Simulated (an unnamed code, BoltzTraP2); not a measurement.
# Carriers in NaScSe2 (invented, CuAu-ordered zincblende type), part 2 of 3

Wanted: the gap, valleys, effective masses and constant-relaxation-time transport of NaScSe2 (invented, CuAu-ordered zincblende type).

unnamed code; DFT LDA, scalar-relativistic, plane waves, PAW.

So far, gap on the ground-state mesh (eV): step 2 (a first look on a coarse mesh) 1.91; step 3 (relaxing cell and atoms) 2.21.

## (4) Relaxation

Band edges move by tens of meV for each per cent of volume, so cell and ions are relaxed before anything is read from the bands.

input.yaml reads:

```yaml
crystal:
  lattice:
    - [4.1428373416, 0.0, 0.0]
    - [0.0, 4.1428373416, 0.0]
    - [0.0, 0.0, 6.6721581804]
  atoms:
    - { symbol: Na, position: [0.0, 0.0, 0.0] }
    - { symbol: Sc, position: [0.5, 0.5, 0.5] }
    - { symbol: Se, position: [0.0, 0.5, 0.2827575687] }
    - { symbol: Se, position: [0.5, 0.0, 0.7172424313] }
kpoints:
  mp_grid: { grid: [8, 8, 4] }
hamiltonian:
  xc: lda
scf:
  occupations: { method: gaussian, width: 0.02 }
output:
  forces: true
  stress: true
  eigenvalues: true
  write_density: true
  write_potential: true
  elf: true
  volumetric_format: npy
relax:
  adjacent_minimum: "off"
  f_tol: 0.005
  max_steps: 80
  cell: { stress_tol: 0.05 }
```

Command:

```console
dft run input.yaml --threads 2 --pin off --max-ram 5120MiB --backend cpu --events-out ev --progress --plain --runs-dir out
```

Numbers of over 12 decimals in the logs are rounded to 6 here.

The program printed:

```text
[...]
Crystal: 4 atoms, lattice volume = 114.515 Å³
Basis set: ecut = 420 eV, 2231 PW (Γ)
Bands: 32, of which v1, the nominal top of the filled ones, is band 26 counted from 1 (25 counted from 0)
Symmetry: 8 space group operations
[...]
k-points: 45 of 256 (time reversal used)
[...]
SCF iter   1: F=—  HF=-14327.456478 eV  |F-HF|=—  |Δ(HF+E_count)|=         —  Δρ=5.31e-3  dr2=2.43e-2  ethr=1.77e-3  ⟨swp⟩=6.1  Hψ=5145  notcnv=0
[...]
SCF iter   7: F=-14327.449295 eV  HF=-14327.449295 eV  |F-HF|=1.28e-8  |Δ(HF+E_count)|=   7.42e-7  Δρ=4.63e-6  dr2=3.73e-8  ethr=1.92e-10  ⟨swp⟩=9.8  Hψ=8797  notcnv=0
SCF 1 converged in 7 iterations: F = -14327.449295 eV  dr2 = 3.73e-8
[...]
relax step   1: F+E_penalty+E_count = -14327.44929520 eV  Δ(F+E_penalty+E_count) = +0.000e0 eV  max|allowed force component| = 4.404e-3 eV/Å  Δτ_max = 0.0000 Å  P = +0.016 GPa  Ω = 114.515 Å³  (7 SCF iters, dr2 threshold 1.00e-7 eV, accepted)
[...]
SCF iter   6: F=-14327.449295 eV  HF=-14327.449295 eV  |F-HF|=5.46e-12  |Δ(HF+E_count)|=  1.46e-11  Δρ=4.37e-8  dr2=3.29e-12  ethr=1.00e-12  ⟨swp⟩=5.0  Hψ=5385  notcnv=0
SCF 2 converged in 6 iterations: F = -14327.449295 eV  dr2 = 3.29e-12
relax step   2: F+E_penalty+E_count = -14327.44929522 eV  Δ(F+E_penalty+E_count) = -1.124e-8 eV  max|allowed force component| = 4.429e-3 eV/Å  Δτ_max = 0.0000 Å  P = +0.016 GPa  Ω = 114.515 Å³  stress off target by 1.65e-2 GPa  SCF on the basis re-selected at this cell (its energy is not comparable with the rows above)  (6 SCF iters)
basis re-selected at this cell: Δ(F+E_penalty+E_count) = -1.124e-8 eV, ΔP = +0.000 GPa vs the last step (what re-selecting the basis moved, of the pressure what is left beyond the Pulay correction that the steps carried, after the strain that the cell walked since its last selection, with what the two solves' SCF thresholds leave and, on support functions, any second-order correction that the steps lacked; it is no m [...]
SCF converged after 6 iterations
Free energy (F): -14327.449295 eV
[...]
Internal energy: -14327.449295 eV  (E = F + TS)
E sigma→0 (E₀):  -14327.449295 eV
Fermi energy:    4.956261 eV
[...]
--- Forces (eV/Å), atoms counted from 1 ---
  atom   1  Na    -0.00000000     0.00000000     0.00000000
  atom   2  Sc    -0.00000000     0.00000000     0.00000000
  atom   3  Se    -0.00000000     0.00000000    -0.00442859
  atom   4  Se     0.00000000     0.00000000     0.00442859
  max |Σ_I F_I| component: 1.65e-17 eV/Å
--- Stress (GPa, compression-positive) ---
        0.016521       0.000000      -0.000000
        0.000000       0.016521       0.000000
       -0.000000       0.000000       0.016182
  P = ⅓ Tr σ = 0.0164 GPa (0.164 kbar)
--- Band table (eV; the first three rows and the last of 45) ---
  k-point 0: bands = [... 22 lower, 2.6557, 2.7029, 3.8102, 3.8102, 6.6583, 6.9027, 6.9497, 7.3966, ... 2 higher]
  k-point 1: bands = [... 22 lower, 2.6440, 2.6440, 3.8310, 3.8310, 6.6549, 6.9034, 7.0409, 7.9506, ... 2 higher]
  k-point 2: bands = [... 22 lower, 2.6326, 2.6326, 3.8514, 3.8514, 6.6108, 6.9042, 7.3249, 8.7240, ... 2 higher]
  k-point 44: bands = [... 22 lower, 2.3336, 2.8873, 3.0488, 3.0488, 6.1623, 6.1623, 7.0701, 7.1136, ... 2 higher]
--- Relaxed structure (1 steps of the walk, 1 accepted, 1 SCFs on fresh bases) ---
[...]
cell:  # Å, volume = 114.5149 Å³
    - [4.1428373416, 0.0, 0.0]
    - [0.0, 4.1428373416, 0.0]
    - [0.0, 0.0, 6.6721581804]
  atoms:
    - { symbol: Na, position: [0.0, 0.0, 0.0] }
    - { symbol: Sc, position: [0.5, 0.5, 0.5] }
    - { symbol: Se, position: [0.0, 0.5, 0.2827575687] }
    - { symbol: Se, position: [0.5, 0.0, 0.7172424313] }
```

Run time: 16 s. Hardware: 2 threads of Intel Xeon Platinum 8488C (Sapphire Rapids), shared host; peak memory 0.5 GiB; 31 s of CPU time.

Little changed from the start: no atom moved by 0.005 Å and no cell edge by 0.1 %.

This step gave:

```
free energy                         : -14327.4493 eV
pressure                            : 0.01641 GPa
energy per atom                     : -3581.8623 eV
direct gap on the ground-state mesh : 2.759 eV
```

ELF in the ac plane at fractional y = 0.000, with atoms of Na and Se within 0.2 Å of it. It is the smooth field of the valence electrons, not physical close to the nuclei.

Ten even steps from '0' (0.01) to '9' (0.83), each cell a mean:
```
46511477630166
66204899972046
21038999996201
00379999999610
01799965799941
02799831589961
02799831589851
01689976899841
01578999998730
00258899987410
00135788874200
00002455531000
00000122210000
00000000000000
00000000000000
00000000000000
00000000000000
00000000000000
10000000000000
65100000000035
56510000000266
25610133200374
```
Columns run along a (4.1 Å), rows up along c (6.7 Å). Atoms in or near the plane, at fractional coordinates: Na at (0.00, 0.00), Se at (0.50, 0.72).

Electrostatic potential energy in the ac plane at fractional y = 0.000, with atoms of Na and Se within 0.2 Å of it. With pseudopotentials it is smooth inside the atoms' cores, unlike the true potential.

Ten even steps from '0' (-26 eV) to '9' (10 eV), each cell a mean:
```
00478999998720
13688988998852
77888766788887
88887433358888
99985345436899
99983467535899
99983367535899
99985344337999
99997533468999
99999877889999
99999999999999
99999999999999
99999999999999
99999999999999
99999999999999
99999999999999
99999999999999
99999999999999
78889999999887
35789999998864
00578999998720
00378999998610
```
Columns run along a (4.1 Å; values clipped at the 3rd and 97th percentile), rows up along c (6.7 Å). Atoms in or near the plane, at fractional coordinates: Na at (0.00, 0.00), Se at (0.50, 0.72).

Valence density in the ac plane at fractional y = 0.000, with atoms of Na and Se within 0.2 Å of it. It is the smooth field of the valence electrons, not physical close to the nuclei.

Ten steps, logarithmic in the rise over the least value, from '0' (0 e/Å³) to '9' (33 e/Å³), each cell a mean:
```
86200000000147
54100001000024
10001112110001
00011233321000
00012467531100
00012599742100
00012589742100
00012366531100
00001233221000
00000111110000
00000001000000
00000000000000
00000000000000
00000000000000
00000000000000
00000000000000
00000000000000
00000000000000
00000000000000
32000000000012
76200000000046
87300000000158
```
Columns run along a (4.1 Å), rows up along c (6.7 Å). Atoms in or near the plane, at fractional coordinates: Na at (0.00, 0.00), Se at (0.50, 0.72).

## (5) Tighter thresholds

The runs that follow take small differences, which need a base closer to rest than an ordinary relaxation gives.

input.yaml, the sections that differ from step 4:

```yaml
scf:
  occupations: { method: fixed }
output:
  forces: true
  stress: true
  eigenvalues: true
relax:
  adjacent_minimum: "off"
  f_tol: 0.001
  max_steps: 60
  cell: { stress_tol: 0.01 }
# crystal, kpoints, hamiltonian: as in step 4
```

The program printed:

```text
[...]
Crystal: 4 atoms, lattice volume = 114.515 Å³
Basis set: ecut = 420 eV, 2231 PW (Γ)
Bands: 32, of which v1, the nominal top of the filled ones, is band 26 counted from 1 (25 counted from 0)
Symmetry: 8 space group operations
[...]
k-points: 45 of 256 (time reversal used)
[...]
--- Relaxed structure (3 steps of the walk, 3 accepted, 1 SCFs on fresh bases) ---
[...]
cell:  # Å, volume = 114.5406 Å³
    - [4.143171, 0, 0]
    - [0, 4.143171, 0.0]
    - [0, 0.0, 6.672580]
  atoms:
    - { symbol: Na, position: [0, 0, 0] }
    - { symbol: Sc, position: [0.5, 0.5, 0.500000] }
    - { symbol: Se, position: [0, 0.5, 0.282696] }
    - { symbol: Se, position: [0.5, 0, 0.717304] }
[key lines of the parts left out:]
SCF converged after 5 iterations
Free energy (F): -14327.449298 eV
Fermi energy:    3.849480 eV
P = ⅓ Tr σ = 0.0001 GPa (0.001 kbar)
```

The job ended after 29 s (2 threads; peak memory 0.49 GiB).

Little changed from the start: no atom moved by 0.005 Å and no cell edge by 0.1 %.

This step gave:

```
pressure                            : 1.42e-4 GPa
volume per atom                     : 28.64 Å³
gap on the ground-state mesh        : 2.209 eV
direct gap on the ground-state mesh : 2.758 eV
```

## (6) Bands over the whole zone

A mesh of 14×14×10 points at fixed density shows where the extrema lie and feeds the interpolation.

input.yaml reads:

```yaml
crystal:
  lattice:
    - [4.1431714755, 0.0, 0.0]
    - [0.0, 4.1431714755, 0.0]
    - [0.0, 0.0, 6.6725798204]
  atoms:
    - { symbol: Na, position: [0.0, 0.0, 0.0] }
    - { symbol: Sc, position: [0.5, 0.5, 0.5] }
    - { symbol: Se, position: [0.0, 0.5, 0.2826963469] }
    - { symbol: Se, position: [0.5, 0.0, 0.7173036531] }
kpoints:
  mp_grid: { grid: [8, 8, 4] }
  band_path:
    path:
      - [[0.0, 0.0, 0.0], [0.0, 0.5, 0.0], [0.5, 0.5, 0.0], [0.0, 0.0, 0.0], [0.0, 0.0, 0.5], [0.0, 0.5, 0.5], [0.5, 0.5, 0.5], [0.0, 0.0, 0.5]]
      - [[0.0, 0.5, 0.0], [0.0, 0.5, 0.5]]
      - [[0.5, 0.5, 0.0], [0.5, 0.5, 0.5]]
    npoints: 8
hamiltonian:
  xc: lda
scf:
  occupations: { method: gaussian, width: 0.01 }
  n_extra_bands: 10
output:
  eigenvalues: true
  boltztrap: { nscf_kmesh: [14, 14, 10] }
checkpoint:
  read: start.run
  write: ck
  compress: false
  write_wavefunctions: false
  write_every: 100000
```

The program printed:

```text
[...]
Crystal: 4 atoms, lattice volume = 114.541 Å³
Basis set: ecut = 420 eV, 2231 PW (Γ)
Bands: 36, of which v1, the nominal top of the filled ones, is band 26 counted from 1 (25 counted from 0)
Symmetry: 8 space group operations
[...]
k-points: 45 of 256 (time reversal used)
[...]
SCF iter   1: F=—  HF=-14327.449298 eV  |F-HF|=—  |Δ(HF+E_count)|=         —  Δρ=4.16e-7  dr2=9.12e-11  ethr=1.17e-7  ⟨swp⟩=3.0  Hψ=10173  notcnv=0
eigensolver tolerance schedule: the retry pair's looser diagonalisation over-reported the residual by 667577.76 of it (diagonalisation noise at an unbounded share of the residual, at the tolerance the schedule requests for it); recorded, not acted on — ethr = c·dr2/N_el stays at c = 1.0e-1
[...]
SCF iter   2: F=-14327.449298 eV  HF=-14327.449298 eV  |F-HF|=9.09e-11  |Δ(HF+E_count)|=   4.25e-8  Δρ=3.19e-7  dr2=6.40e-11  ethr=1.00e-12  ⟨swp⟩=5.1  Hψ=5439  notcnv=0
SCF 1 converged in 2 iterations: F = -14327.449298 eV  dr2 = 6.40e-11
[...]
NSCF: frozen V_eff on 75 k-points
[...]
SCF converged after 2 iterations
Free energy (F): -14327.449298 eV
[...]
Internal energy: -14327.449298 eV  (E = F + TS)
E sigma→0 (E₀):  -14327.449298 eV
Fermi energy:    4.954220 eV
[...]
--- Band table (eV; the first three rows and the last of 45) ---
  k-point 0: bands = [... 22 lower, 2.6542, 2.7018, 3.8082, 3.8082, 6.6549, 6.8997, 6.9469, 7.3926, ... 6 higher]
  k-point 1: bands = [... 22 lower, 2.6425, 2.6425, 3.8290, 3.8290, 6.6514, 6.9004, 7.0379, 7.9470, ... 6 higher]
  k-point 2: bands = [... 22 lower, 2.6311, 2.6311, 3.8495, 3.8495, 6.6073, 6.9012, 7.3214, 8.7194, ... 6 higher]
  k-point 44: bands = [... 22 lower, 2.3316, 2.8852, 3.0466, 3.0466, 6.1598, 6.1598, 7.0673, 7.1106, ... 6 higher]
```

Wall time 35 s (2 threads); peak memory 0.71 GiB; 70 s of CPU time.

The electronic bands at the labelled points (eV, zero at the Fermi level of the run; v1 is the highest filled band, c1 the lowest empty one):

```csv
point,v4,v3,v2,v1,c1,c2,c3,c4
Γ,-2.30,-2.25,-1.15,-1.15,1.70,1.95,1.99,2.44
halfway,-2.37,-2.23,-1.95,-1.17,1.74,2.09,2.16,3.24
X,-2.65,-2.15,-2.14,-1.20,1.85,2.29,2.38,2.44
halfway,-2.37,-2.24,-2.01,-1.61,1.45,1.64,2.08,2.43
M,-2.36,-1.85,-1.85,-1.67,1.10,1.10,2.08,2.19
halfway,-2.45,-2.38,-2.08,-1.53,1.44,1.88,2.20,3.08
Γ,-2.30,-2.25,-1.15,-1.15,1.70,1.95,1.99,2.44
halfway,-2.31,-2.31,-1.12,-1.12,1.70,1.95,2.08,2.99
Z,-2.32,-2.32,-1.10,-1.10,1.65,1.95,2.37,3.77
halfway,-2.43,-2.24,-1.68,-1.15,1.65,2.10,2.60,3.09
R,-2.35,-2.16,-1.67,-1.19,1.82,2.35,2.42,2.92
halfway,-2.54,-2.11,-2.04,-1.55,1.61,1.63,2.09,2.67
A,-2.62,-2.07,-1.91,-1.91,1.21,1.21,2.11,2.16
halfway,-2.53,-2.34,-1.99,-1.44,1.55,1.95,2.14,3.06
Z,-2.32,-2.32,-1.10,-1.10,1.65,1.95,2.37,3.77
jump to X,-2.65,-2.15,-2.14,-1.20,1.85,2.29,2.38,2.44
halfway,-2.48,-2.15,-1.88,-1.19,1.83,2.37,2.43,2.55
R,-2.35,-2.16,-1.67,-1.19,1.82,2.35,2.42,2.92
jump to M,-2.36,-1.85,-1.85,-1.67,1.10,1.10,2.08,2.19
halfway,-2.48,-1.88,-1.88,-1.86,1.16,1.16,2.09,2.28
A,-2.62,-2.07,-1.91,-1.91,1.21,1.21,2.11,2.16
```

On this path the gap is indirect, 2.21 eV, with the valence top at Z and the conduction bottom at M. The least direct gap is 2.76 eV.

## (7) Curvature at the band edges

The curvature is taken from levels at small steps around each extremum, in 13 directions and at two step lengths.

input.yaml, the sections that differ from step 6:

```yaml
kpoints:
  mp_grid: { grid: [8, 8, 4] }
output:
  eigenvalues: true
  eigenstates:
    kpoints:
      - [-0.5, -0.5, 0.0]
      - [-0.49472475, -0.5, 0.0]
      - [-0.5, -0.49472475, 0.0]
      - [-0.5, -0.5, 0.008495792]
      - [-0.496269835, -0.496269835, 0.0]
      - [-0.496269835, -0.503730165, 0.0]
      - [-0.496269835, -0.5, 0.006007432]
      - [-0.496269835, -0.5, -0.006007432]
      [... 204 more points cut here ...]
# crystal, hamiltonian, scf, checkpoint: as in step 6
```

The program printed:

```text
[...]
Crystal: 4 atoms, lattice volume = 114.541 Å³
Basis set: ecut = 420 eV, 2231 PW (Γ)
Bands: 36, of which v1, the nominal top of the filled ones, is band 26 counted from 1 (25 counted from 0)
Symmetry: 8 space group operations
[...]
k-points: 45 of 256 (time reversal used)
[...]
SCF iter   2: F=-14327.449298 eV  HF=-14327.449298 eV  |F-HF|=9.09e-11  |Δ(HF+E_count)|=   4.25e-8  Δρ=3.19e-7  dr2=6.40e-11  ethr=1.00e-12  ⟨swp⟩=5.1  Hψ=5439  notcnv=0
SCF 1 converged in 2 iterations: F = -14327.449298 eV  dr2 = 6.40e-11
[...]
SCF converged after 2 iterations
Free energy (F): -14327.449298 eV
[...]
Internal energy: -14327.449298 eV  (E = F + TS)
E sigma→0 (E₀):  -14327.449298 eV
Fermi energy:    4.954220 eV
[...]
--- Band table (eV; the first three rows and the last of 45) ---
  k-point 0: bands = [... 22 lower, 2.6542, 2.7018, 3.8082, 3.8082, 6.6549, 6.8997, 6.9469, 7.3926, ... 6 higher]
  k-point 1: bands = [... 22 lower, 2.6425, 2.6425, 3.8290, 3.8290, 6.6514, 6.9004, 7.0379, 7.9470, ... 6 higher]
  k-point 2: bands = [... 22 lower, 2.6311, 2.6311, 3.8495, 3.8495, 6.6073, 6.9012, 7.3214, 8.7194, ... 6 higher]
  k-point 44: bands = [... 22 lower, 2.3316, 2.8852, 3.0466, 3.0466, 6.1598, 6.1598, 7.0673, 7.1106, ... 6 higher]
```

The job ended after 31 s (2 threads; peak memory 0.71 GiB; 61 s of CPU time).

This step gave:

| Quantity | Value |
| --- | --- |
| gap | 2.209 eV |
| least direct gap at the extrema | 2.758 eV |

Principal masses from central differences at 0.008 and 0.03 1/Å; none where several bands meet, where no mass tensor could be fitted or where the gap at the point is too small for a parabola. Band extrema:

```csv
band,point,k1,k2,k3,valleys in the zone,degeneracy,E - E_VBM (eV),direct gap there (eV),m1 (m_e),m2 (m_e),m3 (m_e),DOS mass of one valley (m_e),conductivity mass (m_e),non-parabolicity (1/eV)
conduction,M,-0.5,-0.5,0,1,2,2.209,2.775,-,-,-,-,-,-
conduction,Z,0,0,-0.5,1,1,2.758,2.758,3.53,3.53,4.7,3.88,3.85,-
conduction,Γ,0,0,0,1,1,2.805,2.847,1.81,2.01,2.01,1.94,1.94,-
valence,Z,0,0,-0.5,1,2,0,2.758,-,-,-,-,-,-
```

Cartesian directions of the cell. Directional masses, by row:

```csv
band,point,branch from the edge,offset from the edge (eV),m along 100 (m_e),m along 010 (m_e),m along 001 (m_e),m along 110 (m_e),m along 101 (m_e),m along 011 (m_e),m along 111 (m_e)
conduction,M,1,0,-,-,3.27,5.14,6.99,6.99,4.31
conduction,M,2,0,0.852,0.852,3.27,1.05,1.35,1.35,1.36
conduction,Z,1,0,3.54,3.54,4.73,3.52,4.03,4.03,3.84
conduction,Γ,1,0,1.99,1.99,1.82,2.02,1.9,1.9,1.94
valence,Z,1,0,11.1,11.1,8.5,2.08,9.67,9.67,2.78
valence,Z,2,0,0.504,0.504,8.5,0.63,0.952,0.952,0.909
```

Band alignment, in eV, zero at the valence-band maximum:

|  | energy (eV) |
| --- | --- |
| conduction M | 2.21 |
| conduction M | 2.21 |
| conduction Z | 2.76 |
| conduction Γ | 2.81 |
| valence Z | 0.00 |
| valence Z | 0.00 |

The refined gap is 2.209 eV, within a few meV of the value on the ground-state mesh.

(Continued in part 3 of 3.)

[Launcher and loader lines and one remark on files are left out of these logs.]

[Logs are printed without paths, hosts, clocks, repeated set-up lines and the standing remarks that a program may print on its own settings, such as how far it seeks lower states.]

[Hosts, paths, dates, database ids (printed as entryN), source tags and the programs' standing remarks are cut or masked in the printed files.]
